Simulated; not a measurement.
# Ag(100) / 1 layer Au(100) / Ag(100): resistance against film thickness, part 2 of 3

Aim: what a thin film of another metal adds to the resistance, first Ag(100) / 1 layer Au(100) / Ag(100).

unnamed code; plane-wave DFT, PBEsol, PAW files; ballistic transport by layer matching (Landauer), zero bias.

So far. Step 2 (With 1 layer): The lead's potential steps by 1.8 meV from period to period, small in itself. The program estimates the junction's conductance to 4.6 % from the k-mesh, 0.6 % from the leads' distance from neutral and 0.1 % from their steps.

### 3. With 3 layers, film layers 3

The stack now holds 3 film layers; the k-mesh follows the cell, and the energies span -0.27 to 0.27 eV.

System of this step: Ag(100) / 3 layers Au(100) / Ag(100). The cell holds 11 atoms: 8 Ag and 3 Au. Cell: a = 2.889 Å, b = 2.889 Å, c = 22.531 Å, α = 86.3°, β = 86.3°, γ = 90.0°. It derives from Ag and Au. Regions: lead, 8 atoms (8 Ag); films, 3 atoms (3 Au). The structure is stacked along c, and the current runs across the ab planes.

input.yaml

```yaml
crystal:
  lattice:
    - [2.8893797293, 0.0, 0.0]
    - [0.0, 2.8893797293, 0.0]
    - [1.4446898646, 1.4446898646, 22.4383945577]
  atoms:
    - { symbol: Ag, position: [0.9772365621, 0.9772365621, 0.0455268757] }
    - { symbol: Ag, position: [0.4317096864, 0.4317096864, 0.1365806271] }
    - { symbol: Ag, position: [0.8861828107, 0.8861828107, 0.2276343785] }
    - { symbol: Ag, position: [0.340655935, 0.340655935, 0.3186881299] }
    - { symbol: Au, position: [0.7952616648, 0.7952616648, 0.4094766704] }
    - { symbol: Au, position: [0.25, 0.25, 0.5] }
    - { symbol: Au, position: [0.7047383352, 0.7047383352, 0.5905233296] }
    - { symbol: Ag, position: [0.159344065, 0.159344065, 0.6813118701] }
    - { symbol: Ag, position: [0.6138171893, 0.6138171893, 0.7723656215] }
    - { symbol: Ag, position: [0.0682903136, 0.0682903136, 0.8634193729] }
    - { symbol: Ag, position: [0.5227634379, 0.5227634379, 0.9544731243] }
kpoints:
  mp_grid: { grid: [13, 13, 2] }
hamiltonian:
  xc: pbesol
scf:
  occupations: { method: fermi_dirac, width: 0.1 }
output:
  transmission:
    leads: [[0, 1]]
    kmesh: [26, 26]
    e_range: [-0.27, 0.27]
    de: 0.036
  write_potential: true
  write_density: true
  volumetric_format: npy
```

The run is started by

```console
> dft run input.yaml --threads 4 --pin off --max-ram 8192MiB --backend cpu --events-out ev --progress --plain --runs-dir out
```

Numbers of over 12 decimals in the logs are rounded to 6 here.

The log of the run:

```text
[...]
Crystal: 11 atoms, lattice volume = 187.327 Å³
Basis set: ecut = 420 eV, 3647 PW (Γ)
Bands: 126, of which v1, the nominal top of the filled ones, is band 105 counted from 1 (104 counted from 0)
Symmetry: 4 space group operations
k-points: 98 of 338
[...]
--- Transmission ---
  basis      : 69 plane waves across, 29 finite elements along
  points     : 183, standing for a mesh of 26 x 26
[...]
filled         : 32.5 meV over the level at which it is neutral
    channels       : 9.245562e-1 a spin
[...]
slowest decay  : 0.0637 /Å at (0.5000, 0.2308)
  junction   : crystal 0 to crystal 0, 0.70 to 21.09 Å
    transmission   : 8.666997e-1 a spin
[...]
resistance     : 7.5270e-5 Ω µm² beyond half of each lead's own
[key lines of the parts left out:]
SCF converged after 10 iterations
Free energy (F): -99199.427125 eV
Fermi energy:    18.126831 eV
```

Wall time 2 min (4 threads of Arm Neoverse V2, shared host); peak memory 1.7 GiB.

This step gave:

```yaml
free_energy: -99199.4271 eV
energy_at_zero_smearing: -99199.3789 eV
fermi_energy: 18.13 eV
step_of_the_lead_s_potential: 1.7 meV
estimated_errors_of_the_lead_s_conductance: 0, 4.6, 0.5 % (band edges, k-mesh, distance from neutral)
lead_conductance_per_cell: 0.9225 G₀
conductance_of_the_junction: 8.04e14 S/m²
junction_conductance_per_cell: 0.8667 G₀
estimated_errors_of_the_junction_s_conductance: 0, 0, 4.3, 0.1, 0.4 % (energy step, band edges, k-mesh, leads' steps, distance from neutral)
area_resistance_that_the_stack_adds_contact_term_taken_off_spin_by_spin: 0.07527 fΩ m²
```

Per spin. Transmission, zone mean against energy, zero at the Fermi level:

```
energy (eV)  transmission, zone mean
     -0.270                    0.823
     -0.234                    0.829
     -0.198                    0.836
     -0.162                    0.843
     -0.126                    0.853
     -0.090                    0.858
     -0.054                    0.861
     -0.018                    0.864
      0.018                    0.867
      0.054                    0.879
      0.090                    0.881
      0.126                    0.883
      0.162                    0.883
      0.198                    0.882
      0.234                    0.878
      0.270                    0.876
```

The conductance of the junction is 8.0e14 S/m², 0.56 % over the 8.0e14 S/m² of the last finished run, within the error estimates, leads' steps apart, of 4.6 and 4.3 %.

### 4. With 5 layers, k-mesh 13×13×1, film layers 5

The stack now holds 5 film layers; the k-mesh follows the cell, and the energies span -0.27 to 0.27 eV.

System of this step: Ag(100) / 5 layers Au(100) / Ag(100). The cell holds 13 atoms: 8 Ag and 5 Au. Cell: a = 2.889 Å, b = 2.889 Å, c = 26.579 Å, α = 86.9°, β = 86.9°, γ = 90.0°. It derives from Ag and Au. Regions: lead, 8 atoms (8 Ag); films, 5 atoms (5 Au). The structure is stacked along c, and the current runs across the ab planes.

input.yaml

```yaml
crystal:
  lattice:
    - [2.8893797293, 0.0, 0.0]
    - [0.0, 2.8893797293, 0.0]
    - [1.4446898646, 1.4446898646, 26.5007909296]
  atoms:
    - { symbol: Ag, position: [0.980726047, 0.980726047, 0.0385479061] }
    - { symbol: Ag, position: [0.4421781409, 0.4421781409, 0.1156437183] }
    - { symbol: Ag, position: [0.9036302348, 0.9036302348, 0.1927395304] }
    - { symbol: Ag, position: [0.3650823287, 0.3650823287, 0.2698353426] }
    - { symbol: Au, position: [0.8266467005, 0.8266467005, 0.346706599] }
    - { symbol: Au, position: [0.2883233503, 0.2883233503, 0.4233532995] }
    - { symbol: Au, position: [0.75, 0.75, 0.5] }
    - { symbol: Au, position: [0.2116766497, 0.2116766497, 0.5766467005] }
    - { symbol: Au, position: [0.6733532995, 0.6733532995, 0.653293401] }
    - { symbol: Ag, position: [0.1349176713, 0.1349176713, 0.7301646574] }
    - { symbol: Ag, position: [0.5963697652, 0.5963697652, 0.8072604696] }
    - { symbol: Ag, position: [0.0578218591, 0.0578218591, 0.8843562817] }
    - { symbol: Ag, position: [0.519273953, 0.519273953, 0.9614520939] }
kpoints:
  mp_grid: { grid: [13, 13, 1] }
hamiltonian:
  xc: pbesol
scf:
  occupations: { method: fermi_dirac, width: 0.1 }
output:
  transmission:
    leads: [[0, 1]]
    kmesh: [26, 26]
    e_range: [-0.27, 0.27]
    de: 0.036
  write_potential: true
  write_density: true
  volumetric_format: npy
```

The log of the run:

```text
[...]
Crystal: 13 atoms, lattice volume = 221.242 Å³
Basis set: ecut = 420 eV, 4285 PW (Γ)
Bands: 149, of which v1, the nominal top of the filled ones, is band 124 counted from 1 (123 counted from 0)
Symmetry: 4 space group operations
k-points: 49 of 169
[...]
--- Transmission ---
  basis      : 69 plane waves across, 35 finite elements along
  points     : 183, standing for a mesh of 26 x 26
[...]
filled         : 33.6 meV over the level at which it is neutral
    channels       : 9.245562e-1 a spin
[...]
slowest decay  : 0.0619 /Å at (0.5000, 0.2308)
  junction   : crystal 0 to crystal 0, 0.70 to 25.16 Å
    transmission   : 8.722907e-1 a spin
[...]
resistance     : 6.7535e-5 Ω µm² beyond half of each lead's own
[key lines of the parts left out:]
SCF converged after 10 iterations
Free energy (F): -125213.634815 eV
Fermi energy:    18.509428 eV
```

Wall time 1.9 min (4 threads); peak memory 1.5 GiB.

This step gave:

* free energy: -125213.6348 eV
* energy at zero smearing: -125213.5771 eV
* Fermi energy: 18.51 eV
* step of the lead's potential: 1.9 meV
* estimated errors of the lead's conductance: 0, 4.6, 0.6 % (band edges, k-mesh, distance from neutral)
* lead conductance per cell: 0.9227 G₀
* conductance of the junction: 8.10e14 S/m²
* junction conductance per cell: 0.8723 G₀
* estimated errors of the junction's conductance: 0, 0, 4.6, 0.1, 0.4 % (energy step, band edges, k-mesh, leads' steps, distance from neutral)
* area resistance that the stack adds (contact term taken off, spin by spin): 0.06753 fΩ m²

Per spin. Transmission, zone mean against energy, zero at the Fermi level:

```
energy (eV)  transmission, zone mean
     -0.270                    0.822
     -0.234                    0.829
     -0.198                    0.840
     -0.162                    0.844
     -0.126                    0.855
     -0.090                    0.863
     -0.054                    0.868
     -0.018                    0.870
      0.018                    0.872
      0.054                    0.883
      0.090                    0.885
      0.126                    0.887
      0.162                    0.889
      0.198                    0.890
      0.234                    0.887
      0.270                    0.880
```

The conductance of the junction is 8.1e14 S/m², 0.65 % over the 8.0e14 S/m² of the last finished run, within the error estimates, leads' steps apart, of 4.3 and 4.6 %.

### 5. With 7 layers, k-mesh 13×13×1, film layers 7

The stack now holds 7 film layers; the k-mesh follows the cell, and the energies span -0.27 to 0.27 eV.

System of this step: Ag(100) / 7 layers Au(100) / Ag(100). The cell holds 15 atoms: 8 Ag and 7 Au. Its edges and angles: a = 2.889 Å, b = 2.889 Å, c = 30.631 Å, α = 87.3°, β = 87.3°, γ = 90.0°. It derives from Ag and Au. Regions: lead, 8 atoms (8 Ag); films, 7 atoms (7 Au). The structure is stacked along c, and the current runs across the ab planes.

input.yaml

```yaml
crystal:
  lattice:
    - [2.8893797293, 0.0, 0.0]
    - [0.0, 2.8893797293, 0.0]
    - [1.4446898646, 1.4446898646, 30.5631873014]
  atoms:
    - { symbol: Ag, position: [0.9832879014, 0.9832879014, 0.0334241972] }
    - { symbol: Ag, position: [0.4498637042, 0.4498637042, 0.1002725917] }
    - { symbol: Ag, position: [0.916439507, 0.916439507, 0.1671209861] }
    - { symbol: Ag, position: [0.3830153097, 0.3830153097, 0.2339693805] }
    - { symbol: Au, position: [0.8496884667, 0.8496884667, 0.3006230666] }
    - { symbol: Au, position: [0.3164589778, 0.3164589778, 0.3670820444] }
    - { symbol: Au, position: [0.7832294889, 0.7832294889, 0.4335410222] }
    - { symbol: Au, position: [0.25, 0.25, 0.5] }
    - { symbol: Au, position: [0.7167705111, 0.7167705111, 0.5664589778] }
    - { symbol: Au, position: [0.1835410222, 0.1835410222, 0.6329179556] }
    - { symbol: Au, position: [0.6503115333, 0.6503115333, 0.6993769334] }
    - { symbol: Ag, position: [0.1169846903, 0.1169846903, 0.7660306195] }
    - { symbol: Ag, position: [0.583560493, 0.583560493, 0.8328790139] }
    - { symbol: Ag, position: [0.0501362958, 0.0501362958, 0.8997274083] }
    - { symbol: Ag, position: [0.5167120986, 0.5167120986, 0.9665758028] }
kpoints:
  mp_grid: { grid: [13, 13, 1] }
hamiltonian:
  xc: pbesol
scf:
  occupations: { method: fermi_dirac, width: 0.1 }
output:
  transmission:
    leads: [[0, 1]]
    kmesh: [26, 26]
    e_range: [-0.27, 0.27]
    de: 0.036
  write_potential: true
  write_density: true
  volumetric_format: npy
```

The log of the run:

```text
[...]
Crystal: 15 atoms, lattice volume = 255.157 Å³
Basis set: ecut = 420 eV, 4963 PW (Γ)
Bands: 171, of which v1, the nominal top of the filled ones, is band 143 counted from 1 (142 counted from 0)
Symmetry: 4 space group operations
k-points: 49 of 169
[...]
--- Transmission ---
  basis      : 69 plane waves across, 41 finite elements along
  points     : 183, standing for a mesh of 26 x 26
[...]
filled         : 26.8 meV over the level at which it is neutral
    channels       : 9.245562e-1 a spin
[...]
slowest decay  : 0.0713 /Å at (0.5000, 0.2308)
  junction   : crystal 0 to crystal 0, 0.70 to 29.22 Å
    transmission   : 8.718441e-1 a spin
[...]
resistance     : 6.7197e-5 Ω µm² beyond half of each lead's own
[key lines of the parts left out:]
SCF converged after 10 iterations
Free energy (F): -151227.849427 eV
Fermi energy:    18.782477 eV
```

Run time: 2.4 min. Hardware: 4 threads; peak memory 1.9 GiB.

Numbers from this step:

| Quantity | Value |
| --- | --- |
| free energy | -151227.8494 eV |
| energy at zero smearing | -151227.7843 eV |
| Fermi energy | 18.78 eV |
| step of the lead's potential | 1.6 meV |
| ballistic conductance of the lead | 8.55e14 S/m² |
| estimated errors of the lead's conductance | 0, 4.7, 0.4 % (band edges, k-mesh, distance from neutral) |
| lead conductance per cell | 0.9216 G₀ |
| conductance of the junction | 8.09e14 S/m² |
| junction conductance per cell | 0.8715 G₀ |
| estimated errors of the junction's conductance | 0, 0, 4.9, 0.1, 0.3 % (energy step, band edges, k-mesh, leads' steps, distance from neutral) |
| area resistance that the stack adds (contact term taken off, spin by spin) | 0.06720 fΩ m² |

Per spin. Table of transmission, zone mean by energy, zero at the Fermi level:

```
energy (eV)  transmission, zone mean
     -0.270                    0.823
     -0.234                    0.831
     -0.198                    0.840
     -0.162                    0.849
     -0.126                    0.860
     -0.090                    0.864
     -0.054                    0.868
     -0.018                    0.869
      0.018                    0.872
      0.054                    0.880
      0.090                    0.885
      0.126                    0.888
      0.162                    0.889
      0.198                    0.892
      0.234                    0.888
      0.270                    0.882
```

The conductance of the junction is 8.1e14 S/m², 0.090 % under the 8.1e14 S/m² of the last finished run, within the error estimates, leads' steps apart, of 4.6 and 4.9 %.

### 6. With 9 layers, k-mesh 13×13×1, film layers 9

The stack now holds 9 film layers; the k-mesh follows the cell, and the energies span -0.27 to 0.27 eV.

System of this step: Ag(100) / 9 layers Au(100) / Ag(100). The cell holds 17 atoms: 8 Ag and 9 Au. Its edges and angles: a = 2.889 Å, b = 2.889 Å, c = 34.686 Å, α = 87.6°, β = 87.6°, γ = 90.0°. It derives from Ag and Au. Regions: lead, 8 atoms (8 Ag); films, 9 atoms (9 Au). The structure is stacked along c, and the current runs across the ab planes.

input.yaml

```yaml
crystal:
  lattice:
    - [2.8893797293, 0.0, 0.0]
    - [0.0, 2.8893797293, 0.0]
    - [1.4446898646, 1.4446898646, 34.6255836732]
  atoms:
    - { symbol: Ag, position: [0.9852486241, 0.9852486241, 0.0295027518] }
    - { symbol: Ag, position: [0.4557458723, 0.4557458723, 0.0885082553] }
    - { symbol: Ag, position: [0.9262431206, 0.9262431206, 0.1475137588] }
    - { symbol: Ag, position: [0.3967403688, 0.3967403688, 0.2065192624] }
    - { symbol: Au, position: [0.8673235493, 0.8673235493, 0.2653529015] }
    - { symbol: Au, position: [0.3379926619, 0.3379926619, 0.3240146761] }
    - { symbol: Au, position: [0.8086617746, 0.8086617746, 0.3826764507] }
    - { symbol: Au, position: [0.2793308873, 0.2793308873, 0.4413382254] }
    - { symbol: Au, position: [0.75, 0.75, 0.5] }
    - { symbol: Au, position: [0.2206691127, 0.2206691127, 0.5586617746] }
    - { symbol: Au, position: [0.6913382254, 0.6913382254, 0.6173235493] }
    - { symbol: Au, position: [0.1620073381, 0.1620073381, 0.6759853239] }
    - { symbol: Au, position: [0.6326764507, 0.6326764507, 0.7346470985] }
    - { symbol: Ag, position: [0.1032596312, 0.1032596312, 0.7934807376] }
    - { symbol: Ag, position: [0.5737568794, 0.5737568794, 0.8524862412] }
    - { symbol: Ag, position: [0.0442541277, 0.0442541277, 0.9114917447] }
    - { symbol: Ag, position: [0.5147513759, 0.5147513759, 0.9704972482] }
kpoints:
  mp_grid: { grid: [13, 13, 1] }
hamiltonian:
  xc: pbesol
scf:
  occupations: { method: fermi_dirac, width: 0.1 }
output:
  transmission:
    leads: [[0, 1]]
    kmesh: [26, 26]
    e_range: [-0.27, 0.27]
    de: 0.036
  write_potential: true
  write_density: true
  volumetric_format: npy
```

The log of the run:

```text
[...]
Crystal: 17 atoms, lattice volume = 289.072 Å³
Basis set: ecut = 420 eV, 5591 PW (Γ)
Bands: 194, of which v1, the nominal top of the filled ones, is band 162 counted from 1 (161 counted from 0)
Symmetry: 4 space group operations
k-points: 49 of 169
[...]
--- Transmission ---
  basis      : 69 plane waves across, 48 finite elements along
  points     : 183, standing for a mesh of 26 x 26
[...]
filled         : 30.6 meV over the level at which it is neutral
    channels       : 9.245562e-1 a spin
[...]
slowest decay  : 0.0664 /Å at (0.5000, 0.2308)
  junction   : crystal 0 to crystal 0, 0.70 to 33.28 Å
    transmission   : 8.736207e-1 a spin
[...]
resistance     : 6.9880e-5 Ω µm² beyond half of each lead's own
[key lines of the parts left out:]
SCF converged after 10 iterations
Free energy (F): -177242.060677 eV
Fermi energy:    19.001552 eV
```

Run time: 2.8 min. Hardware: 4 threads; peak memory 2.4 GiB.

This step gave:

- free energy: -177242.0607 eV
- energy at zero smearing: -177241.9893 eV
- Fermi energy: 19.00 eV
- step of the lead's potential: 1.7 meV
- ballistic conductance of the lead: 8.56e14 S/m²
- estimated errors of the lead's conductance: 0, 4.6, 0.5 % (band edges, k-mesh, distance from neutral)
- lead conductance per cell: 0.9222 G₀
- conductance of the junction: 8.08e14 S/m²
- junction conductance per cell: 0.8702 G₀
- estimated errors of the junction's conductance: 0, 0, 4.5, 0.2, 0.5 % (energy step, band edges, k-mesh, leads' steps, distance from neutral)
- area resistance that the stack adds (contact term taken off, spin by spin): 0.06988 fΩ m²

Per spin. Table of transmission, zone mean by energy, zero at the Fermi level:

```
energy (eV)  transmission, zone mean
     -0.270                    0.826
     -0.234                    0.834
     -0.198                    0.837
     -0.162                    0.846
     -0.126                    0.847
     -0.090                    0.855
     -0.054                    0.863
     -0.018                    0.863
      0.018                    0.874
      0.054                    0.879
      0.090                    0.883
      0.126                    0.885
      0.162                    0.888
      0.198                    0.889
      0.234                    0.883
      0.270                    0.877
```

The conductance of the junction is 8.1e14 S/m², 0.15 % under the 8.1e14 S/m² of the last finished run, within the error estimates, leads' steps apart, of 4.9 and 4.5 %.

### 7. All levels side by side

Times are for 4 threads of Arm Neoverse V2, shared host. Results by setting:

```
no.  film layers  area resistance that the stack adds (contact term taken off, spin by spin) (fΩ m²)  conductance of the junction (S/m²)     time  memory (GiB)
  1            1                                                                             0.08263                             8.00e14  3.5 min           1.2
  2            3                                                                             0.07527                             8.04e14    2 min           1.7
  3            5                                                                             0.06753                             8.10e14  1.9 min           1.5
  4            7                                                                             0.06720                             8.09e14  2.4 min           1.9
  5            9                                                                             0.06988                             8.08e14  2.8 min           2.4
```

(Part 2 of 3 ends here.)

[Logs are printed without paths, hosts, clocks, repeated set-up lines and the standing remarks that a program may print on its own settings, such as how far it seeks lower states.]

[Hosts, paths, dates, database ids (printed as entryN), source tags and the programs' standing remarks are cut or masked in the printed files.]
